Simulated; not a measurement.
# H on Ta(110), ontop start, 2x2 cell: photoemission fingerprints, part 2 of 4

Aim: how the adsorbate changes the work function, the valence spectrum and the core levels in H on Ta(110), ontop start, 2x2 cell. Spin–orbit coupling is left out of the bands throughout.

DFT, PBE, plane-wave PAW, default files, scalar-relativistic.

So far, work function, upper face (eV): step 2 (the clean face) 4.79.

### Step 3. Relaxation

System of this step: Ta16H3. The cell holds 19 atoms: 3 H and 16 Ta. Its edges and angles: a = 6.620 Å, b = 5.733 Å, c = 23.672 Å, α = 90.0°, β = 90.0°, γ = 54.7°. It derives from Ta. How the cell was made: adsorbate; added: H; site: ontop; coverage 0.75 monolayer; cell: 2x2; on one face. Regions: ad, 3 atoms (3 H); L1, 4 atoms (4 Ta); L2, 4 atoms (4 Ta); L3, 4 atoms (4 Ta); rest, 4 atoms (4 Ta). Vacuum lies along c.

Levels and vacuum steps follow bond lengths, so the atoms are relaxed first. 8 atoms are held to stand for the bulk. A dipole correction cancels the field between unlike faces.

File input.yaml:

```yaml
crystal:
  lattice:
    - [6.62, 0.0, 0.0]
    - [3.31, 4.6810468915, 0.0]
    - [0.0, 0.0, 23.6715703372]
  atoms:
    - { symbol: H, position: [0.002394586, 0.0, 0.683164239] }
    - { symbol: H, position: [0.501339867, 0.5, 0.683164239] }
    - { symbol: H, position: [0.001971421, 0.5, 0.683164239] }
    - { symbol: Ta, position: [0.0, 0.0, 0.613460372] }
    - { symbol: Ta, position: [0.5, 0.0, 0.613460372] }
    - { symbol: Ta, position: [0.0, 0.5, 0.613460372] }
    - { symbol: Ta, position: [0.5, 0.5, 0.613460372] }
    - { symbol: Ta, position: [0.75, 0.5, 0.514585501] }
    - { symbol: Ta, position: [0.25, 0.5, 0.514585501] }
    - { symbol: Ta, position: [0.75, 0.0, 0.514585501] }
    - { symbol: Ta, position: [0.25, 0.0, 0.514585501] }
    - { symbol: Ta, position: [0.0, 0.0, 0.415710631] }
    - { symbol: Ta, position: [0.5, 0.0, 0.415710631] }
    - { symbol: Ta, position: [0.0, 0.5, 0.415710631] }
    - { symbol: Ta, position: [0.5, 0.5, 0.415710631] }
    - { symbol: Ta, position: [0.75, 0.5, 0.316835761] }
    - { symbol: Ta, position: [0.25, 0.5, 0.316835761] }
    - { symbol: Ta, position: [0.75, 0.0, 0.316835761] }
    - { symbol: Ta, position: [0.25, 0.0, 0.316835761] }
kpoints:
  mp_grid: { grid: [6, 6, 1] }
scf:
  occupations: { method: fermi_dirac, width: 0.05 }
  n_extra_bands: 15
hamiltonian:
  xc: pbe
  pseudopotentials: { kind: paw }
output:
  forces: true
  write_potential: true
  volumetric_format: []
efield:
  axis: 3
  dipole_correction: true
relax:
  f_tol: 0.03
  max_steps: 45
  constraints: [{ sites: [11, 12, 13, 14, 15, 16, 17, 18] }]
```

Launch:

```sh
dft run input.yaml --threads 4 --pin off --max-ram 20480MiB --backend cpu --events-out ev --progress --plain --runs-dir out
```

Numbers of over 12 decimals in the logs are rounded to 6 here.

The program printed:

```text
[...]
Crystal: 19 atoms, lattice volume = 733.547 Å³
Basis set: ecut = 420 eV, 14339 PW (Γ), exchange–correlation on 90×80×320 points (8 copies of the dense FFT grid, shifted against one another)
Bands: 121, of which v1, the nominal top of the filled ones, is band 106 counted from 1 (105 counted from 0)
Symmetry: 1 space group operations
[...]
k-points: 20 of 36 (time reversal used)
[...]
SCF iter   1: F=—  HF=-158952.921994 eV  |F-HF|=—  |Δ(HF+E_count)|=         —  Δρ=6.32e-3  dr2=3.19e0  ethr=1.77e-3  p=-0.072 e·Å  D=-1.77e-2 V/Å  ΔV_dip=0.42 eV  dr2_dipole=5.99e-2  V_vac-E_F(+/−)=5.40/4.98 eV  ⟨swp⟩=10.4  Hψ=11971  notcnv=0  defer=10
[...]
SCF iter   6: F=-158952.772282 eV  HF=-158952.772282 eV  |F-HF|=3.61e-7  |Δ(HF+E_count)|=   6.29e-6  Δρ=1.30e-5  dr2=3.09e-6  ethr=1.07e-8  p=-0.194 e·Å  D=-4.78e-2 V/Å  ΔV_dip=1.13 eV  dr2_dipole=1.86e-9  V_vac-E_F(+/−)=5.91/4.78 eV  ⟨swp⟩=14.8  Hψ=26429  notcnv=0
SCF 1 converged in 6 iterations: F = -158952.772282 eV  dr2 = 3.09e-6
[...]
relax step   1: F+E_penalty+E_count = -158952.77228196 eV  Δ(F+E_penalty+E_count) = +0.000e0 eV  max|allowed force component| = 2.368e0 eV/Å  Δτ_max = 0.0000 Å  (6 SCF iters, dr2 threshold 2.25e-5 eV, accepted)
[...]
SCF iter   1: F=—  HF=-158953.518204 eV  |F-HF|=—  |Δ(HF+E_count)|=         —  Δρ=1.04e-2  dr2=8.03e0  ethr=3.10e-3  p=-0.194 e·Å  D=-4.77e-2 V/Å  ΔV_dip=1.13 eV  dr2_dipole=2.53e0  V_vac-E_F(+/−)=5.90/4.77 eV  ⟨swp⟩=6.2  Hψ=5252  notcnv=0  defer=12
[...]
SCF iter   6: F=-158953.212701 eV  HF=-158953.212705 eV  |F-HF|=4.34e-6  |Δ(HF+E_count)|=   1.47e-5  Δρ=3.23e-5  dr2=1.47e-5  ethr=4.74e-8  p=-0.230 e·Å  D=-5.68e-2 V/Å  ΔV_dip=1.34 eV  dr2_dipole=2.49e-7  V_vac-E_F(+/−)=6.16/4.82 eV  ⟨swp⟩=13.4  Hψ=26448  notcnv=0
SCF 2 converged in 6 iterations: F = -158953.212701 eV  dr2 = 1.47e-5
[...]
relax step   2: F+E_penalty+E_count = -158953.21270074 eV  Δ(F+E_penalty+E_count) = -4.404e-1 eV  max|allowed force component| = 7.592e-1 eV/Å  Δτ_max = 0.1917 Å  (6 SCF iters, dr2 threshold 1.00e-4 eV, accepted)
[...]
SCF iter   5: F=-158953.354982 eV  HF=-158953.354988 eV  |F-HF|=5.47e-6  |Δ(HF+E_count)|=   5.23e-5  Δρ=5.19e-5  dr2=3.04e-5  ethr=1.71e-8  p=-0.229 e·Å  D=-5.64e-2 V/Å  ΔV_dip=1.33 eV  dr2_dipole=3.93e-7  V_vac-E_F(+/−)=6.13/4.80 eV  ⟨swp⟩=13.6  Hψ=26818  notcnv=0
SCF 3 converged in 5 iterations: F = -158953.354982 eV  dr2 = 3.04e-5
relax step   3: F+E_penalty+E_count = -158953.35498213 eV  Δ(F+E_penalty+E_count) = -1.423e-1 eV  max|allowed force component| = 1.666e-1 eV/Å  Δτ_max = 0.0977 Å  (5 SCF iters, dr2 threshold 3.60e-5 eV, accepted)
[... from here on, the SCF cycles and remarks between the steps are left out ...]
relax step   4: F+E_penalty+E_count = -158953.50444942 eV  Δ(F+E_penalty+E_count) = -1.495e-1 eV  max|allowed force component| = 5.070e-1 eV/Å  Δτ_max = 0.1950 Å  (7 SCF iters, dr2 threshold 1.73e-6 eV, accepted)
relax step   5: F+E_penalty+E_count = -158953.82314012 eV  Δ(F+E_penalty+E_count) = -3.187e-1 eV  max|allowed force component| = 6.265e-1 eV/Å  Δτ_max = 0.1950 Å  (7 SCF iters, dr2 threshold 1.61e-5 eV, accepted)
relax step   6: F+E_penalty+E_count = -158954.21236450 eV  Δ(F+E_penalty+E_count) = -3.892e-1 eV  max|allowed force component| = 6.019e-1 eV/Å  Δτ_max = 0.1935 Å  (6 SCF iters, dr2 threshold 1.00e-4 eV, accepted)
relax step   7: F+E_penalty+E_count = -158954.62438265 eV  Δ(F+E_penalty+E_count) = -4.120e-1 eV  max|allowed force component| = 6.106e-1 eV/Å  Δτ_max = 0.1939 Å  (6 SCF iters, dr2 threshold 1.00e-4 eV, accepted)
relax step   8: F+E_penalty+E_count = -158955.06700027 eV  Δ(F+E_penalty+E_count) = -4.426e-1 eV  max|allowed force component| = 6.186e-1 eV/Å  Δτ_max = 0.1950 Å  (6 SCF iters, dr2 threshold 1.00e-4 eV, accepted)
relax step   9: F+E_penalty+E_count = -158955.54755281 eV  Δ(F+E_penalty+E_count) = -4.806e-1 eV  max|allowed force component| = 6.692e-1 eV/Å  Δτ_max = 0.1950 Å  (6 SCF iters, dr2 threshold 1.00e-4 eV, accepted)
relax step  10: F+E_penalty+E_count = -158956.05544946 eV  Δ(F+E_penalty+E_count) = -5.079e-1 eV  max|allowed force component| = 7.380e-1 eV/Å  Δτ_max = 0.1989 Å  (6 SCF iters, dr2 threshold 1.00e-4 eV, accepted)
relax step  11: F+E_penalty+E_count = -158956.46154967 eV  Δ(F+E_penalty+E_count) = -4.061e-1 eV  max|allowed force component| = 6.890e-1 eV/Å  Δτ_max = 0.1951 Å  (5 SCF iters, dr2 threshold 1.00e-4 eV, accepted)
relax step  12: F+E_penalty+E_count = -158956.77889765 eV  Δ(F+E_penalty+E_count) = -3.173e-1 eV  max|allowed force component| = 5.014e-1 eV/Å  Δτ_max = 0.1950 Å  (6 SCF iters, dr2 threshold 1.00e-4 eV, accepted)
relax step  13: F+E_penalty+E_count = -158957.04479294 eV  Δ(F+E_penalty+E_count) = -2.659e-1 eV  max|allowed force component| = 4.400e-1 eV/Å  Δτ_max = 0.2000 Å  (5 SCF iters, dr2 threshold 1.00e-4 eV, accepted)
relax step  14: F+E_penalty+E_count = -158957.17710901 eV  Δ(F+E_penalty+E_count) = -1.323e-1 eV  max|allowed force component| = 1.929e-1 eV/Å  Δτ_max = 0.1948 Å  (5 SCF iters, dr2 threshold 1.00e-4 eV, accepted)
relax step  15: F+E_penalty+E_count = -158957.28519685 eV  Δ(F+E_penalty+E_count) = -1.081e-1 eV  max|allowed force component| = 8.078e-2 eV/Å  Δτ_max = 0.2000 Å  (7 SCF iters, dr2 threshold 7.15e-6 eV, accepted)
relax step  16: F+E_penalty+E_count = -158957.30027780 eV  Δ(F+E_penalty+E_count) = -1.508e-2 eV  max|allowed force component| = 3.801e-2 eV/Å  Δτ_max = 0.0908 Å  (6 SCF iters, dr2 threshold 1.14e-6 eV, accepted)
relax step  17: F+E_penalty+E_count = -158957.29988355 eV  Δ(F+E_penalty+E_count) = +3.942e-4 eV  max|allowed force component| = 4.382e-2 eV/Å  Δτ_max = 0.0252 Å  (6 SCF iters, rejected (line search))
SCF iter   1: F=—  HF=-158957.301652 eV  |F-HF|=—  |Δ(HF+E_count)|=         —  Δρ=5.41e-4  dr2=1.59e-3  ethr=7.79e-6  p=0.063 e·Å  D=1.55e-2 V/Å  ΔV_dip=-0.37 eV  dr2_dipole=2.58e-5  V_vac-E_F(+/−)=4.44/4.80 eV  ⟨swp⟩=3.0  Hψ=4557  notcnv=0  defer=33
[...]
SCF iter   6: F=-158957.300921 eV  HF=-158957.300921 eV  |F-HF|=1.45e-8  |Δ(HF+E_count)|=   1.23e-7  Δρ=9.39e-7  dr2=1.05e-8  ethr=4.74e-11  p=0.063 e·Å  D=1.55e-2 V/Å  ΔV_dip=-0.37 eV  dr2_dipole=1.39e-12  V_vac-E_F(+/−)=4.44/4.80 eV  ⟨swp⟩=12.0  Hψ=19782  notcnv=0
SCF 18 converged in 6 iterations: F = -158957.300921 eV  dr2 = 1.05e-8
relax step  18: F+E_penalty+E_count = -158957.30092096 eV  Δ(F+E_penalty+E_count) = -6.432e-4 eV  max|allowed force component| = 8.173e-3 eV/Å  Δτ_max = 0.0126 Å  (6 SCF iters, accepted)
NSCF: frozen V_eff on 20 k-points
[...]
SCF converged after 6 iterations
Free energy (F): -158957.300921 eV
[...]
Internal energy: -158957.120904 eV  (E = F + TS)
E sigma→0 (E₀):  -158957.210912 eV
Entropy (-TS):   -0.180017 eV (-9.475 meV/atom)
Fermi energy:    4.786232 eV
Dipole field:    D = 0.015462 V/Å  (p = 0.062682 e·Å, saw-weighted, corrected)
Work function:   Φ+ = 4.4380 eV   Φ− = 4.8039 eV
[...]
--- Forces (eV/Å), atoms counted from 1 ---
  atom   1  H      0.00304319    -0.00282249    -0.00126935
  atom   2  H      0.00001799     0.00527231    -0.00238647
  atom   3  H      0.00199382    -0.00164727    -0.00244552
  atom   4  Ta     0.00548556    -0.00473718    -0.00325931
  atom   5  Ta     0.00126350    -0.00183239     0.00355874
  atom   6  Ta     0.00387396     0.00077006     0.00023948
  atom   7  Ta    -0.00039933     0.00817307     0.00399120
  atom   8  Ta     0.00059647     0.00189016    -0.00105572
  atom   9  Ta     0.00338246     0.00023079     0.00271313
  atom  10  Ta    -0.00084423    -0.00439522     0.00223306
  atom  11  Ta     0.00087881    -0.00154350    -0.00146594
  atom  12  Ta     0.04157808     0.01545794    -0.38195066
  atom  13  Ta    -0.04908410     0.00864943    -0.42017048
  atom  14  Ta    -0.00534588     0.01339298    -0.39276691
  atom  15  Ta     0.00001371    -0.02097131    -0.40743508
  atom  16  Ta     0.01107364    -0.00694269     0.41098846
  atom  17  Ta    -0.00980575    -0.00213570     0.41205370
  atom  18  Ta     0.01501136    -0.00092732     0.34320933
  atom  19  Ta    -0.02274293    -0.00589375     0.43521204
  max |Σ_I F_I| component: 1.21e-5 eV/Å
--- Band table (eV; the first three rows and the last of 20) ---
  k-point 0: bands = [... 102 lower, 4.9367, 5.0652, 5.1830, 5.2049, 5.3486, 5.6836, 5.8497, 6.0070, ... 11 higher]
  k-point 1: bands = [... 102 lower, 4.8399, 4.9527, 5.0158, 5.1873, 5.3726, 5.4584, 5.4726, 5.6797, ... 11 higher]
  k-point 2: bands = [... 102 lower, 4.7734, 4.8169, 4.9445, 5.0149, 5.0625, 5.1418, 5.1480, 5.2140, ... 11 higher]
  k-point 19: bands = [... 102 lower, 4.4128, 4.4179, 4.4454, 4.4646, 4.5364, 4.6481, 4.8580, 4.9402, ... 11 higher]
--- Relaxed structure (18 steps of the walk, 17 accepted, 0 SCFs on fresh bases) ---
  F+E_penalty+E_count = -158957.30092096 eV   max|allowed force component| = 8.173e-3 eV/Å
  atoms:
    - { symbol: H, position: [0.198749, 0.121323, 0.652746] }
    - { symbol: H, position: [0.804857, 0.369275, 0.655536] }
    - { symbol: H, position: [0.176377, 0.639781, 0.656400] }
    - { symbol: Ta, position: [-0.000385278, 0.00105596, 0.611965] }
    - { symbol: Ta, position: [0.501434, -0.00347499, 0.608546] }
    - { symbol: Ta, position: [-0.000782109, 0.501768, 0.613087] }
    - { symbol: Ta, position: [0.499822, 0.495850, 0.612487] }
    - { symbol: Ta, position: [0.748707, 0.501751, 0.514279] }
    - { symbol: Ta, position: [0.250463, 0.497425, 0.514244] }
    - { symbol: Ta, position: [0.752072, -0.00101568, 0.513649] }
    - { symbol: Ta, position: [0.248816, -0.00116763, 0.514447] }
    - { symbol: Ta, position: [0.0, 0.0, 0.415710631] }
    - { symbol: Ta, position: [0.5, 0.0, 0.415710631] }
    - { symbol: Ta, position: [-5.551115123125783e-17, 0.500000, 0.415710631] }
    - { symbol: Ta, position: [0.500000, 0.500000, 0.415710631] }
    - { symbol: Ta, position: [0.75, 0.500000, 0.316835761] }
    - { symbol: Ta, position: [0.250000, 0.500000, 0.316835761] }
    - { symbol: Ta, position: [0.750000, 0.0, 0.316835761] }
    - { symbol: Ta, position: [0.25, 0.0, 0.316835761] }
```

The job ended after 17 min (4 threads of Arm Neoverse V1, shared host; peak memory 2.6 GiB; 66 min of CPU time).

Step by step:

```csv
step,energy less that of the first step (eV),largest force component (eV/Å)
1,0.0000,2.3679
2,-0.4404,0.7592
3,-0.5827,0.1666
4,-0.7322,0.5070
5,-1.0509,0.6265
6,-1.4401,0.6019
7,-1.8521,0.6106
8,-2.2947,0.6186
9,-2.7753,0.6692
10,-3.2832,0.7380
11,-3.6893,0.6890
12,-4.0066,0.5014
13,-4.2725,0.4400
14,-4.4048,0.1929
15,-4.5129,0.0808
16,-4.5280,0.0380
17,-4.5276,0.0438
18,-4.5286,0.0082
```

Relaxation step 17 was tried and not accepted.

The atoms that moved most (Å):

```
atom      dx      dy      dz  length
  H1   1.701   0.568  -0.720   1.933
  H3   1.617   0.654  -0.634   1.856
  H2   1.577  -0.612  -0.654   1.813
 Ta5  -0.002  -0.016  -0.116   0.117
 Ta4   0.001   0.005  -0.035   0.036
 Ta7  -0.015  -0.019  -0.023   0.034
Ta10   0.010  -0.005  -0.022   0.025
 Ta9  -0.005  -0.012  -0.008   0.016
```

The relaxed structure:

```cif
data_structure
_symmetry_space_group_name_H-M 'P 1'
_symmetry_Int_Tables_number 1
_cell_length_a 6.6200
_cell_length_b 5.7331
_cell_length_c 23.6716
_cell_angle_alpha 90.000
_cell_angle_beta 90.000
_cell_angle_gamma 54.736
_cell_volume 733.55
loop_
_atom_site_label
_atom_site_type_symbol
_atom_site_fract_x
_atom_site_fract_y
_atom_site_fract_z
_atom_site_occupancy
H1 H 0.19875 0.12132 0.65275 1
H2 H 0.80486 0.36928 0.65554 1
H3 H 0.17638 0.63978 0.65640 1
Ta4 Ta 0.99961 0.00106 0.61197 1
Ta5 Ta 0.50143 0.99653 0.60855 1
Ta6 Ta 0.99922 0.50177 0.61309 1
Ta7 Ta 0.49982 0.49585 0.61249 1
Ta8 Ta 0.74871 0.50175 0.51428 1
Ta9 Ta 0.25046 0.49742 0.51424 1
Ta10 Ta 0.75207 0.99898 0.51365 1
Ta11 Ta 0.24882 0.99883 0.51445 1
Ta12 Ta 0.00000 0.00000 0.41571 1
Ta13 Ta 0.50000 0.00000 0.41571 1
Ta14 Ta 0.00000 0.50000 0.41571 1
Ta15 Ta 0.50000 0.50000 0.41571 1
Ta16 Ta 0.75000 0.50000 0.31684 1
Ta17 Ta 0.25000 0.50000 0.31684 1
Ta18 Ta 0.75000 0.00000 0.31684 1
Ta19 Ta 0.25000 0.00000 0.31684 1
```

This step gave:

```yaml
free_energy: -158957.3009 eV
energy_at_zero_smearing: -158957.2109 eV
smearing_term_ts: 0.1800 eV
fermi_energy: 4.786 eV
symmetry_operations: 1
work_function_upper_face: 4.438 eV
work_function_lower_face: 4.804 eV
```

The relaxation ends 238 meV an atom lower, with a largest force component of 0.0082 eV/Å on the free atoms. For the work function, upper face, step 2 gave 4.79 eV; this run, with 19 atoms, gives 4.44 eV (-7 %).

### Step 4. Layer-resolved bands, DOS and potential

The main run: bands along the zone's path, each state's share in the top and middle regions, the DOS and the planar potential. The cell holds 4 small cells, so the bands are unfolded.

File input.yaml:

```yaml
crystal:
  lattice:
    - [6.62, 0.0, 0.0]
    - [3.31, 4.6810468915, 0.0]
    - [0.0, 0.0, 23.6715703372]
  atoms:
    - { symbol: H, position: [0.1987491755, 0.1213227696, 0.6527464393] }
    - { symbol: H, position: [0.8048565338, 0.3692751698, 0.6555363279] }
    - { symbol: H, position: [0.176377375, 0.6397809435, 0.6564001558] }
    - { symbol: Ta, position: [-0.0003852777, 0.0010559606, 0.6119653627] }
    - { symbol: Ta, position: [0.5014342884, -0.0034749872, 0.6085462509] }
    - { symbol: Ta, position: [-0.0007821087, 0.5017680508, 0.6130871964] }
    - { symbol: Ta, position: [0.4998215648, 0.4958500924, 0.6124872738] }
    - { symbol: Ta, position: [0.7487069605, 0.5017512583, 0.5142792128] }
    - { symbol: Ta, position: [0.2504633279, 0.4974248959, 0.5142435116] }
    - { symbol: Ta, position: [0.752072246, -0.0010156823, 0.51364882] }
    - { symbol: Ta, position: [0.2488160982, -0.001167629, 0.5144466348] }
    - { symbol: Ta, position: [0.0, 0.0, 0.415710631] }
    - { symbol: Ta, position: [0.5, 0.0, 0.415710631] }
    - { symbol: Ta, position: [0.0, 0.5, 0.415710631] }
    - { symbol: Ta, position: [0.5, 0.5, 0.415710631] }
    - { symbol: Ta, position: [0.75, 0.5, 0.316835761] }
    - { symbol: Ta, position: [0.25, 0.5, 0.316835761] }
    - { symbol: Ta, position: [0.75, 0.0, 0.316835761] }
    - { symbol: Ta, position: [0.25, 0.0, 0.316835761] }
kpoints:
  mp_grid: { grid: [8, 8, 1] }
scf:
  occupations: { method: fermi_dirac, width: 0.05 }
  n_extra_bands: 19
hamiltonian:
  xc: pbe
  pseudopotentials: { kind: paw }
output:
  forces: true
  write_potential: true
  volumetric_format: []
  dos:
    projected:
      site_lists:
        adsorbate: [0, 1, 2]
        layer_1: [3, 4, 5, 6]
        layer_2: [7, 8, 9, 10]
        layer_3: [11, 12, 13, 14]
        other_layers: [15, 16, 17, 18]
    de: 0.05
    e_range: [-30, 12]
    method: { smearing: { sigma: 0.15, scheme: gaussian } }
  eigenstates:
    kpoints:
      - [0.0, 0.0, 0.0]
      - [-0.125, 0.0, 0.0]
      - [-0.25, 0.0, 0.0]
      - [-0.375, 0.0, 0.0]
      - [0.5, 0.0, 0.0]
      - [0.375, 0.0, 0.0]
      # [... 26 more points ...]
      - [-0.14285714, 0.14285714, 0.0]
      - [-0.07142857, 0.07142857, 0.0]
    e_range: [-8.0, 4.0]
    unfold:
      supercell_matrix: [[2, 0, 0], [0, 2, 0], [0, 0, 1]]
      layers:
        axis: 3
        edges: [0.147857, 0.435948, 0.436048, 0.563366, 0.563466, 0.825377]
efield:
  axis: 3
  dipole_correction: true
```

The program printed:

```text
[...]
Crystal: 19 atoms, lattice volume = 733.547 Å³
Basis set: ecut = 420 eV, 14339 PW (Γ), exchange–correlation on 90×80×320 points (8 copies of the dense FFT grid, shifted against one another)
Bands: 125, of which v1, the nominal top of the filled ones, is band 106 counted from 1 (105 counted from 0)
Symmetry: 1 space group operations
[...]
k-points: 34 of 64 (time reversal used)
[...]
SCF iter   1: F=—  HF=-158957.427713 eV  |F-HF|=—  |Δ(HF+E_count)|=         —  Δρ=5.22e-3  dr2=4.31e0  ethr=1.77e-3  p=0.090 e·Å  D=2.22e-2 V/Å  ΔV_dip=-0.53 eV  dr2_dipole=7.68e-1  V_vac-E_F(+/−)=4.51/5.04 eV  ⟨swp⟩=10.1  Hψ=20955  notcnv=0  defer=58
[...]
SCF iter   8: F=-158957.317725 eV  HF=-158957.317725 eV  |F-HF|=2.52e-8  |Δ(HF+E_count)|=   1.75e-7  Δρ=1.33e-6  dr2=3.20e-8  ethr=4.74e-11  p=0.066 e·Å  D=1.63e-2 V/Å  ΔV_dip=-0.39 eV  dr2_dipole=4.51e-10  V_vac-E_F(+/−)=4.43/4.82 eV  ⟨swp⟩=24.4  Hψ=38490  notcnv=0
SCF 1 converged in 8 iterations: F = -158957.317725 eV  dr2 = 3.20e-8
[...]
efield: sawtooth ramp at fractional position 0.9366 (kept from the solve that this one continues, or follows in the run), width 0.1000; the density the first Hamiltonian is built on has a dipole p = 0.066 e·Å; the dipole correction subtracts the counter field D = 1.63e-2 V/Å, which shifts the + side's vacuum level by -0.39 eV against the − side's; the planar-averaged density in the ramp window peaks in size at 3.9e-6 e/Å³
[...]
SCF converged after 8 iterations
Free energy (F): -158957.317725 eV
[...]
Internal energy: -158957.153347 eV  (E = F + TS)
E sigma→0 (E₀):  -158957.235536 eV
Entropy (-TS):   -0.164378 eV (-8.651 meV/atom)
Fermi energy:    4.777084 eV
Dipole field:    D = 0.016343 V/Å  (p = 0.066253 e·Å, saw-weighted, corrected)
Work function:   Φ+ = 4.4311 eV   Φ− = 4.8179 eV
[...]
--- Forces (eV/Å), atoms counted from 1 ---
  atom   1  H      0.00612020    -0.00301858    -0.00103204
  atom   2  H     -0.00077766     0.00176997    -0.00090937
  atom   3  H      0.00149473     0.00566144    -0.00038111
  atom   4  Ta     0.00456859    -0.01460078     0.00846061
  atom   5  Ta     0.00457858    -0.01164543    -0.02198546
  atom   6  Ta     0.00694049    -0.00699346     0.01976607
  atom   7  Ta    -0.00848161     0.02853141     0.02822999
  atom   8  Ta     0.00306865     0.00623931     0.03827040
  atom   9  Ta    -0.00110868     0.00363731     0.03644927
  atom  10  Ta     0.00372066    -0.00866208     0.01339713
  atom  11  Ta    -0.00627506    -0.00778681     0.01386145
  atom  12  Ta     0.03584258     0.01427732    -0.43457954
  atom  13  Ta    -0.03949791     0.00563101    -0.46937198
  atom  14  Ta    -0.01047278     0.01679078    -0.44140612
  atom  15  Ta     0.00425330    -0.01807853    -0.45898590
  atom  16  Ta     0.01061996     0.00076501     0.43328245
  atom  17  Ta    -0.01187390     0.00752850     0.43353139
  atom  18  Ta     0.00529843    -0.00804161     0.36901794
  atom  19  Ta    -0.00802096    -0.01200412     0.43427318
  max |Σ_I F_I| component: 1.12e-4 eV/Å
--- Band table (eV; the first three rows and the last of 34) ---
  k-point 0: bands = [... 102 lower, 4.9307, 5.0604, 5.1753, 5.1974, 5.3399, 5.6823, 5.8417, 6.0155, ... 15 higher]
  k-point 1: bands = [... 102 lower, 4.8993, 4.9696, 5.0194, 5.3137, 5.3331, 5.4308, 5.6631, 5.7448, ... 15 higher]
  k-point 2: bands = [... 102 lower, 4.7683, 4.9765, 4.9838, 5.0779, 5.1318, 5.3091, 5.3266, 5.3472, ... 15 higher]
  k-point 33: bands = [... 102 lower, 4.4063, 4.4121, 4.4438, 4.4607, 4.5255, 4.6429, 4.8622, 4.9452, ... 15 higher]
```

Elapsed: 5.8 min, on 4 threads; peak memory 4 GiB; 23 min of CPU time.

The column dr2 measures how far the density is from self-consistency, as an energy; F and HF (Harris–Foulkes) agree once it is small.

This step gave:

```yaml
free_energy: -158957.3177 eV
energy_at_zero_smearing: -158957.2355 eV
smearing_term_ts: 0.1644 eV
fermi_energy: 4.777 eV
share_of_occupied_states_in_no_projected_shell: 0.0178 of the occupied states in the window
dos_at_the_fermi_level: 20.12 states/eV/cell
work_function_upper_face: 4.431 eV
work_function_lower_face: 4.818 eV
```

[end of part 2 of 4]

[Logs are printed without paths, hosts, clocks, repeated set-up lines and the standing remarks that a program may print on its own settings, such as how far it seeks lower states.]

[Hosts, paths, dates, database ids (printed as entryN), source tags and the programs' standing remarks are cut or masked in the printed files.]

[Maps of the electrostatic potential energy from the program leave out the sawtooth potential of an applied field or a dipole correction, so their vacuum need not be flat; work functions include it.]
